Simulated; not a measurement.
**K on Ir(111): change of the work function**

How does one ordered layer of K (bridge site) change the work function of Ir(111), and what dipole does each adsorbate carry?

Program: an electronic-structure code. Level of theory: plane-wave DFT, PBE, built-in PAW, in the first sound run; inputs show where later runs differ. Results are calculated unless marked as measured.

### 1. The starting structure

The cell holds 4 atoms: 4 Ir. Cell: a = 2.715 Å, b = 2.715 Å, c = 24.651 Å, α = 90.0°, β = 90.0°, γ = 60.0°. Vacuum lies along c.

### 2. The clean slab

The bare slab comes first, as the zero from which every change is counted. The two lowest layers are held at bulk places and the upper ones relax. The dipole correction removes the false field that a one-sided slab makes across the periodic vacuum, so each face gets a flat vacuum level of its own.

input.yaml reads:

```yaml
crystal:
  lattice:
    - [2.7152900398, 0.0, 0.0]
    - [1.3576450199, 2.3515101531, 0.0]
    - [0.0, 0.0, 24.6510751011]
  atoms:
    - { symbol: Ir, position: [0.0, 0.0, 0.3650956383] }
    - { symbol: Ir, position: [0.3333333333, 0.3333333333, 0.4550318794] }
    - { symbol: Ir, position: [0.6666666667, 0.6666666667, 0.5449681206] }
    - { symbol: Ir, position: [0.0, 0.0, 0.6349043617] }
kpoints:
  mp_grid: { grid: [13, 13, 1] }
hamiltonian:
  xc: pbe
scf:
  occupations: { method: fermi_dirac, width: 0.1 }
  convergence: { dr2_threshold: 1.0e-08 }
efield:
  axis: 3
  dipole_correction: true
  ramp_position: 0.97
  ramp_width: 0.06
relax:
  f_tol: 0.02
  max_steps: 60
  constraints: [{ sites: [0, 1] }]
output:
  write_potential: true
  write_density: true
  volumetric_format: npy
```

Run with:

```bash
$ dft run input.yaml --threads 4 --pin off --max-ram 6144MiB --backend cpu --events-out ev --progress --plain --runs-dir out
```

Numbers of over 12 decimals in the logs are rounded to 6 here.

What it wrote:

```text
Engine: dft, aarch64-unknown-linux-gnu
Pseudopotentials: kind: paw
Pseudopotential: Ir, paw, valence charge 17, recommended cutoff 420 eV (normal), Ir.paw
Functional definition: PBE
  parameter kappa = 0.804
  parameter beta = 0.066725
  exchange = pbe_x(kappa = kappa, mu = beta*pi^2/3)
  correlation = pbe_c(beta = beta)
Crystal: 4 atoms, lattice volume = 157.398 Å³
Basis set: ecut = 420 eV, 3101 PW (Γ), exchange–correlation on 40×40×360 points (8 copies of the dense FFT grid, shifted against one another)
Bands: 41, of which v1, the nominal top of the filled ones, is band 34 counted from 1 (33 counted from 0)
Symmetry: 6 space group operations
k-points: 21 of 169 (time reversal used)
Non-local potential: Ir, projectors of the file, l = 0: 3, l = 1: 2, l = 2: 2, l = 3: 1
PAW form: soft (Blöchl's): semilocal exchange-correlation on the pseudo side does not see the compensation charge
PAW one-centre angular grid: Ir, 590 points (default); XC on 64 Gauss nodes
Initial density: superposition of atomic densities (neutral atoms: chi_scale 0, normalization atom), corrected by the library's trained network
Initial wavefunctions: pseudopotential atomic-orbital guess
Functional: x = pbe(κ = 0.804, μ = 0.219515), c = pbe(β = 0.066725)
SCF iter   1: F=—  HF=-47739.526594 eV  |F-HF|=—  |Δ(HF+E_count)|=         —  Δρ=7.51e-3  dr2=5.66e-1  ethr=1.77e-3  p=0.000 e·Å  D=9.34e-15 V/Å  ΔV_dip=-0.00 eV  dr2_dipole=1.02e-7  V_vac-E_F(+/−)=5.19/5.19 eV  ⟨swp⟩=7.9  Hψ=3938  notcnv=0  defer=2
efield: sawtooth ramp at fractional position 0.9700 (set: `efield.ramp_position`, or a place that a band, a saddle search or an elastic batch's reference lends), width 0.0600; the density the first Hamiltonian is built on has a dipole p = 0.000 e·Å; the dipole correction subtracts the counter field D = 9.34e-15 V/Å, which shifts the + side's vacuum level by -0.00 eV against the − side's; the planar-averaged density in the ramp window peaks in size at 1.1e-5 e/Å³
preconditioner: auto → LDOS  [metal: Δε(μ)=0.042 eV  Ē_g=6.292 eV  σ=0.100 eV  W_gap=0.10  n_scr=18 (ndim 8)  ℏωp=17.8 eV  f_vac=0.579  D(μ)=4.60/eV (n_scr^D=18)  β→1.0]
SCF iter   2: F=—  HF=-47739.515330 eV  |F-HF|=—  |Δ(HF+E_count)|=   1.13e-2  Δρ=2.57e-3  dr2=8.39e-3  ethr=8.32e-4  p=0.000 e·Å  D=1.37e-5 V/Å  ΔV_dip=-0.00 eV  dr2_dipole=2.17e-7  V_vac-E_F(+/−)=5.44/5.44 eV  ⟨swp⟩=1.9  Hψ=1062  notcnv=0  defer=4
SCF iter   3: F=—  HF=-47739.513469 eV  |F-HF|=—  |Δ(HF+E_count)|=   1.86e-3  Δρ=1.49e-3  dr2=3.43e-3  ethr=1.23e-5  p=-0.000 e·Å  D=-2.64e-6 V/Å  ΔV_dip=0.00 eV  dr2_dipole=3.95e-10  V_vac-E_F(+/−)=5.51/5.51 eV  ⟨swp⟩=3.8  Hψ=2039  notcnv=0  defer=4
SCF iter   4: F=—  HF=-47739.512661 eV  |F-HF|=—  |Δ(HF+E_count)|=   8.09e-4  Δρ=1.25e-4  dr2=7.23e-5  ethr=5.04e-6  p=-0.000 e·Å  D=-1.70e-6 V/Å  ΔV_dip=0.00 eV  dr2_dipole=9.32e-13  V_vac-E_F(+/−)=5.49/5.49 eV  ⟨swp⟩=2.0  Hψ=1251  notcnv=0  defer=4
SCF iter   5: F=—  HF=-47739.512659 eV  |F-HF|=—  |Δ(HF+E_count)|=   1.91e-6  Δρ=4.33e-5  dr2=6.25e-6  ethr=1.06e-7  p=-0.000 e·Å  D=-1.13e-6 V/Å  ΔV_dip=0.00 eV  dr2_dipole=2.50e-11  V_vac-E_F(+/−)=5.50/5.50 eV  ⟨swp⟩=3.1  Hψ=1767  notcnv=0  defer=4
SCF iter   6: F=—  HF=-47739.512651 eV  |F-HF|=—  |Δ(HF+E_count)|=   7.26e-6  Δρ=1.71e-5  dr2=6.68e-7  ethr=9.19e-9  p=-0.000 e·Å  D=-6.14e-7 V/Å  ΔV_dip=0.00 eV  dr2_dipole=4.66e-11  V_vac-E_F(+/−)=5.50/5.50 eV  ⟨swp⟩=2.1  Hψ=1308  notcnv=0  defer=4
SCF iter   7: F=—  HF=-47739.512652 eV  |F-HF|=—  |Δ(HF+E_count)|=   4.05e-7  Δρ=8.11e-6  dr2=3.52e-7  ethr=9.82e-10  p=-0.000 e·Å  D=-3.27e-7 V/Å  ΔV_dip=0.00 eV  dr2_dipole=6.72e-12  V_vac-E_F(+/−)=5.50/5.50 eV  ⟨swp⟩=3.2  Hψ=1801  notcnv=0  defer=4
SCF iter   8: F=—  HF=-47739.512652 eV  |F-HF|=—  |Δ(HF+E_count)|=   4.54e-8  Δρ=2.37e-6  dr2=1.88e-8  ethr=5.18e-10  p=-0.000 e·Å  D=-1.41e-7 V/Å  ΔV_dip=0.00 eV  dr2_dipole=1.79e-14  V_vac-E_F(+/−)=5.50/5.50 eV  ⟨swp⟩=2.0  Hψ=1234  notcnv=0  defer=4
SCF iter   9: F=-47739.512652 eV  HF=-47739.512652 eV  |F-HF|=6.55e-9  |Δ(HF+E_count)|=   5.40e-8  Δρ=4.55e-7  dr2=3.64e-10  ethr=1.47e-11  p=-0.000 e·Å  D=-2.45e-8 V/Å  ΔV_dip=0.00 eV  dr2_dipole=2.73e-13  V_vac-E_F(+/−)=5.50/5.50 eV  ⟨swp⟩=11.1  Hψ=6494  notcnv=0
SCF 1 converged in 9 iterations: F = -47739.512652 eV  dr2 = 3.64e-10
  greatest PAW one-centre occupation: 1.000 electrons in one spin orbital (limit 2), on the Ir atom at site 2 (counted from 0), in its partial waves of l = 0
relax step   1: F+E_penalty+E_count = -47739.51265183 eV  Δ(F+E_penalty+E_count) = +0.000e0 eV  max|allowed force component| = 1.219e-1 eV/Å  Δτ_max = 0.0000 Å  (9 SCF iters, accepted)
Initial density: handed on by an earlier stage of this run
Initial wavefunctions: those handed on with the density
iter 1 solved again at ethr=1.31e-4 eV; its pass at ethr=3.10e-3 eV (dr2=8.94e-2 eV) is discarded
SCF iter   1: F=—  HF=-47739.513436 eV  |F-HF|=—  |Δ(HF+E_count)|=         —  Δρ=2.33e-3  dr2=8.23e-2  ethr=1.31e-4  p=-0.000 e·Å  D=-2.89e-7 V/Å  ΔV_dip=0.00 eV  dr2_dipole=3.34e-2  V_vac-E_F(+/−)=5.49/5.49 eV  ⟨swp⟩=1.8  Hψ=2480  notcnv=0  defer=4
efield: sawtooth ramp at fractional position 0.9700 (set: `efield.ramp_position`, or a place that a band, a saddle search or an elastic batch's reference lends), width 0.0600; the density the first Hamiltonian is built on has a dipole p = -0.000 e·Å; the dipole correction subtracts the counter field D = -2.89e-7 V/Å, which shifts the + side's vacuum level by +0.00 eV against the − side's; the planar-averaged density in the ramp window peaks in size at 2.7e-6 e/Å³
preconditioner: auto → LDOS  [metal: Δε(μ)=0.064 eV  Ē_g=6.335 eV  σ=0.100 eV  W_gap=0.16  n_scr=18 (ndim 8)  ℏωp=17.8 eV  f_vac=0.582  D(μ)=4.81/eV (n_scr^D=18)  β→1.0]
SCF iter   2: F=—  HF=-47739.512639 eV  |F-HF|=—  |Δ(HF+E_count)|=   7.97e-4  Δρ=8.56e-4  dr2=2.51e-3  ethr=1.21e-4  p=0.001 e·Å  D=1.72e-3 V/Å  ΔV_dip=-0.04 eV  dr2_dipole=1.53e-4  V_vac-E_F(+/−)=5.46/5.51 eV  ⟨swp⟩=1.9  Hψ=1012  notcnv=0  defer=4
SCF iter   3: F=—  HF=-47739.511945 eV  |F-HF|=—  |Δ(HF+E_count)|=   6.95e-4  Δρ=4.97e-4  dr2=1.69e-3  ethr=3.69e-6  p=0.000 e·Å  D=4.83e-4 V/Å  ΔV_dip=-0.01 eV  dr2_dipole=1.76e-5  V_vac-E_F(+/−)=5.49/5.50 eV  ⟨swp⟩=3.1  Hψ=1898  notcnv=0  defer=4
SCF iter   4: F=—  HF=-47739.511630 eV  |F-HF|=—  |Δ(HF+E_count)|=   3.15e-4  Δρ=7.92e-5  dr2=3.46e-5  ethr=2.49e-6  p=0.001 e·Å  D=8.30e-4 V/Å  ΔV_dip=-0.02 eV  dr2_dipole=6.04e-7  V_vac-E_F(+/−)=5.48/5.50 eV  ⟨swp⟩=2.0  Hψ=1244  notcnv=0  defer=4
SCF iter   5: F=—  HF=-47739.511639 eV  |F-HF|=—  |Δ(HF+E_count)|=   8.76e-6  Δρ=4.03e-5  dr2=6.57e-6  ethr=5.09e-8  p=0.001 e·Å  D=7.62e-4 V/Å  ΔV_dip=-0.02 eV  dr2_dipole=1.27e-7  V_vac-E_F(+/−)=5.48/5.50 eV  ⟨swp⟩=2.8  Hψ=1551  notcnv=0  defer=4
SCF iter   6: F=—  HF=-47739.511629 eV  |F-HF|=—  |Δ(HF+E_count)|=   9.75e-6  Δρ=1.01e-5  dr2=3.28e-7  ethr=9.66e-9  p=0.001 e·Å  D=7.06e-4 V/Å  ΔV_dip=-0.02 eV  dr2_dipole=9.96e-9  V_vac-E_F(+/−)=5.49/5.50 eV  ⟨swp⟩=2.1  Hψ=1286  notcnv=0  defer=4
SCF iter   7: F=—  HF=-47739.511629 eV  |F-HF|=—  |Δ(HF+E_count)|=   2.33e-7  Δρ=3.75e-6  dr2=2.57e-8  ethr=4.82e-10  p=0.001 e·Å  D=6.88e-4 V/Å  ΔV_dip=-0.02 eV  dr2_dipole=4.16e-11  V_vac-E_F(+/−)=5.49/5.50 eV  ⟨swp⟩=2.9  Hψ=1545  notcnv=0  defer=4
SCF iter   8: F=-47739.511629 eV  HF=-47739.511629 eV  |F-HF|=2.99e-9  |Δ(HF+E_count)|=   8.24e-8  Δρ=9.48e-7  dr2=5.56e-9  ethr=1.47e-11  p=0.001 e·Å  D=6.76e-4 V/Å  ΔV_dip=-0.02 eV  dr2_dipole=4.24e-10  V_vac-E_F(+/−)=5.49/5.50 eV  ⟨swp⟩=10.9  Hψ=6517  notcnv=0
SCF 2 converged in 8 iterations: F = -47739.511629 eV  dr2 = 5.56e-9
relax step   2: F+E_penalty+E_count = -47739.51162922 eV  Δ(F+E_penalty+E_count) = +1.023e-3 eV  max|allowed force component| = 1.867e-1 eV/Å  Δτ_max = 0.0364 Å  (8 SCF iters, rejected (line search))
SCF iter   1: F=—  HF=-47739.514139 eV  |F-HF|=—  |Δ(HF+E_count)|=         —  Δρ=1.44e-3  dr2=3.02e-2  ethr=4.57e-4  p=0.001 e·Å  D=6.76e-4 V/Å  ΔV_dip=-0.02 eV  dr2_dipole=1.21e-2  V_vac-E_F(+/−)=5.49/5.51 eV  ⟨swp⟩=2.8  Hψ=1456  notcnv=0  defer=4
efield: sawtooth ramp at fractional position 0.9700 (set: `efield.ramp_position`, or a place that a band, a saddle search or an elastic batch's reference lends), width 0.0600; the density the first Hamiltonian is built on has a dipole p = 0.001 e·Å; the dipole correction subtracts the counter field D = 6.76e-4 V/Å, which shifts the + side's vacuum level by -0.02 eV against the − side's; the planar-averaged density in the ramp window peaks in size at 2.3e-6 e/Å³
preconditioner: auto → LDOS  [metal: Δε(μ)=0.061 eV  Ē_g=6.309 eV  σ=0.100 eV  W_gap=0.15  n_scr=18 (ndim 8)  ℏωp=17.8 eV  f_vac=0.581  D(μ)=4.80/eV (n_scr^D=18)  β→1.0]
SCF iter   2: F=—  HF=-47739.513781 eV  |F-HF|=—  |Δ(HF+E_count)|=   3.57e-4  Δρ=5.16e-4  dr2=8.42e-4  ethr=4.44e-5  p=-0.000 e·Å  D=-1.42e-4 V/Å  ΔV_dip=0.00 eV  dr2_dipole=2.34e-5  V_vac-E_F(+/−)=5.50/5.50 eV  ⟨swp⟩=2.0  Hψ=1161  notcnv=0  defer=4
SCF iter   3: F=—  HF=-47739.513551 eV  |F-HF|=—  |Δ(HF+E_count)|=   2.30e-4  Δρ=3.27e-4  dr2=7.04e-4  ethr=1.24e-6  p=0.000 e·Å  D=4.46e-4 V/Å  ΔV_dip=-0.01 eV  dr2_dipole=7.86e-6  V_vac-E_F(+/−)=5.49/5.50 eV  ⟨swp⟩=3.0  Hψ=1916  notcnv=0  defer=4
SCF iter   4: F=—  HF=-47739.513421 eV  |F-HF|=—  |Δ(HF+E_count)|=   1.30e-4  Δρ=4.96e-5  dr2=1.22e-5  ethr=1.04e-6  p=0.000 e·Å  D=2.20e-4 V/Å  ΔV_dip=-0.01 eV  dr2_dipole=2.20e-8  V_vac-E_F(+/−)=5.50/5.50 eV  ⟨swp⟩=2.0  Hψ=1261  notcnv=0  defer=4
SCF iter   5: F=—  HF=-47739.513421 eV  |F-HF|=—  |Δ(HF+E_count)|=   6.11e-7  Δρ=2.38e-5  dr2=2.44e-6  ethr=1.80e-8  p=0.000 e·Å  D=2.48e-4 V/Å  ΔV_dip=-0.01 eV  dr2_dipole=4.51e-8  V_vac-E_F(+/−)=5.50/5.50 eV  ⟨swp⟩=3.0  Hψ=1606  notcnv=0  defer=4
SCF iter   6: F=—  HF=-47739.513410 eV  |F-HF|=—  |Δ(HF+E_count)|=   1.11e-5  Δρ=6.15e-6  dr2=1.66e-7  ethr=3.59e-9  p=0.000 e·Å  D=2.70e-4 V/Å  ΔV_dip=-0.01 eV  dr2_dipole=8.50e-14  V_vac-E_F(+/−)=5.50/5.50 eV  ⟨swp⟩=2.0  Hψ=1241  notcnv=0  defer=4
SCF iter   7: F=-47739.513410 eV  HF=-47739.513410 eV  |F-HF|=3.41e-8  |Δ(HF+E_count)|=   1.09e-7  Δρ=2.28e-6  dr2=8.05e-9  ethr=1.47e-11  p=0.000 e·Å  D=2.76e-4 V/Å  ΔV_dip=-0.01 eV  dr2_dipole=8.06e-12  V_vac-E_F(+/−)=5.50/5.50 eV  ⟨swp⟩=9.7  Hψ=7469  notcnv=0
SCF 3 converged in 7 iterations: F = -47739.513410 eV  dr2 = 8.05e-9
relax step   3: F+E_penalty+E_count = -47739.51341019 eV  Δ(F+E_penalty+E_count) = -7.584e-4 eV  max|allowed force component| = 2.246e-3 eV/Å  Δτ_max = 0.0142 Å  (7 SCF iters, accepted)
NSCF: frozen V_eff on 21 k-points
the band table was solved once a step of the walk had ended and its energy, with any forces and stress, was formed, with the checks that follow a solve (4174 applications of the Hamiltonian). They found nothing against the state; the energy, forces and stress were not computed again (output.eigenvalues in the input reference)
WARN: The input density's exchange-correlation potential varies sharply where the density is thin. Do not read a vacuum level from v_tot or v_xc, or from such a field of the output density. On a cell that repeats whose density bears no net charge and no dipole along the vacuum's axis use v_es (v_loc + v_h of the components); under efield.dipole_correction with no amplitude use v_es + v_field, which holds any external [...]
SCF converged after 7 iterations
Free energy (F): -47739.513410 eV
Harris-Foulkes:  -47739.513410 eV  (|F-HF|=3.41e-8)
Internal energy: -47739.356652 eV  (E = F + TS)
E sigma→0 (E₀):  -47739.435031 eV
Entropy (-TS):   -0.156758 eV (-39.190 meV/atom)
Fermi energy:    5.732425 eV
Dipole field:    D = 0.000272 V/Å  (p = 0.000237 e·Å, saw-weighted, corrected)
Work function:   Φ+ = 5.4952 eV   Φ− = 5.5019 eV
Levels:          The Fermi level and band energies are counted from a zero that moves with the ramp; work functions are not
--- Per-component energies (eV) ---
  E_band       = -1671.883521
  E_kinetic    = 2486.273299
  E_local      = -117396.037324  (includes V_loc(G=0)·N_el)
  E_nonlocal   = 291.673153
  E_hartree    = 57534.790927
  E_xc         = -1068.594073
  E_vxc        = -1195.853089  (∫ρ·V_xc dr)
  E_paw        = -36893.580824  (= ΣΔE_a)
  E_vpaw       = -927.511904  (= ΣTr[D̂ρ^β])
  E_aug_tail   = 0.000219  (compensation charges beyond the density's cutoff)
  E_efield     = 0.000000  (sawtooth field / dipole correction)
  E_vefield    = 0.000077  (∫n·V_field dr)
  E_ewald      = 47306.117972
  E_smearing   = -0.156758  (= −TS)
  E_closure    = 0.000000  (closes the sum)
  Σ components = -47739.513410   (vs F -47739.513410, Δ=0.00e0)
--- Forces (eV/Å), atoms counted from 1 ---
  atom   1  Ir     0.00000000    -0.00000000     0.11581472
  atom   2  Ir     0.00000000    -0.00000000    -0.11803095
  atom   3  Ir    -0.00000000     0.00000000    -0.00003545
  atom   4  Ir     0.00000000     0.00000000     0.00224612
  max |Σ_I F_I| component: 5.56e-6 eV/Å
--- Band table (eV; the first three rows and the last of 21) ---
  k-point 0: bands = [... 30 lower, 2.8529, 4.5433, 4.5433, 4.9120, 4.9120, 5.0242, 5.8655, 5.8655, ... 3 higher]
  k-point 1: bands = [... 30 lower, 3.0271, 4.3391, 4.3957, 4.4611, 4.9328, 4.9567, 5.2780, 5.8642, ... 3 higher]
  k-point 2: bands = [... 30 lower, 3.5191, 3.7535, 3.9292, 4.2812, 4.4987, 4.9713, 5.7164, 5.8571, ... 3 higher]
  k-point 20: bands = [... 30 lower, 4.4282, 4.4427, 5.4788, 6.0284, 6.1730, 6.4038, 10.6295, 11.7489, ... 3 higher]
--- Relaxed structure (3 steps of the walk, 2 accepted, 0 SCFs on fresh bases) ---
  F+E_penalty+E_count = -47739.51341019 eV   max|allowed force component| = 2.246e-3 eV/Å
  atoms:
    - { symbol: Ir, position: [0.0, 0.0, 0.365096] }
    - { symbol: Ir, position: [0.333333, 0.333333, 0.4550318794] }
    - { symbol: Ir, position: [0.666667, 0.666667, 0.544868] }
    - { symbol: Ir, position: [-6.7270873544554495e-19, 0, 0.634326] }
```

Run time: 8.6 s. Hardware: 4 threads of Arm Neoverse V2, shared host; peak memory 0.47 GiB.

Step by step:

```csv
step,energy less that of the first step (eV),largest force component (eV/Å)
1,0.0000,0.1219
2,0.0010,0.1867
3,-0.0008,0.0022
```

Relaxation step 2 was tried and not accepted.

Forces are held to the 6 operations that the run works with; a distortion that breaks them can't arise in this run.

The atoms that moved most (Å):

```csv
atom,dx,dy,dz,length
Ir4,0.000,0.000,-0.014,0.014
```

Final coordinates:

```xyz
4
Lattice="2.7153 0.0000 0.0000 1.3576 2.3515 0.0000 0.0000 0.0000 24.6511" Properties=species:S:1:pos:R:3
Ir    0.0000    0.0000    9.0000
Ir    1.3576    0.7838   11.2170
Ir    2.7153    1.5677   13.4316
Ir    0.0000    0.0000   15.6368
```

This step gave:

```
energy at zero smearing   : -47739.4350 eV
work function, upper face : 5.495 eV
dipole along the normal   : 2.37e-4 e·Å
```

Running mean over 2.217 Å of the planar mean; the ramp of the sawtooth is left out. Electron's electrostatic potential energy less the Fermi level against z:

```csv
z (Å),electron's electrostatic potential energy less the Fermi level (eV)
3.5,5.50
4.0,5.50
4.5,5.50
5.0,5.50
5.5,5.48
6.0,5.43
6.5,5.20
7.0,4.28
7.5,0.804
8.0,-5.47
8.5,-10.8
9.0,-12.7
9.5,-13.1
10.0,-13.3
10.5,-13.4
11.0,-13.5
11.5,-13.6
12.0,-13.6
12.5,-13.6
13.0,-13.6
13.5,-13.6
14.0,-13.6
14.5,-13.5
15.0,-13.3
15.5,-12.9
16.0,-11.7
16.5,-7.22
17.0,-0.758
17.5,3.68
18.0,5.05
18.5,5.38
19.0,5.47
19.5,5.49
20.0,5.49
20.5,5.49
21.0,5.50
21.5,5.50
```

The relaxation took 3 steps and lowered the energy by 7.6e-4 eV; the largest force on the free atoms ends at 0.0022 eV/Å.

The work function of the upper face is 5.50 eV.

[end of part 1 of 4]

[Logs are printed without paths, hosts, clocks, repeated set-up lines and the standing remarks that a program may print on its own settings, such as how far it seeks lower states.]

[Hosts, paths, dates, database ids (printed as entryN), source tags and the programs' standing remarks are cut or masked in the printed files.]

[Maps of the electrostatic potential energy from the program leave out the sawtooth potential of an applied field or a dipole correction, so their vacuum need not be flat; planar profiles and work functions include it.]
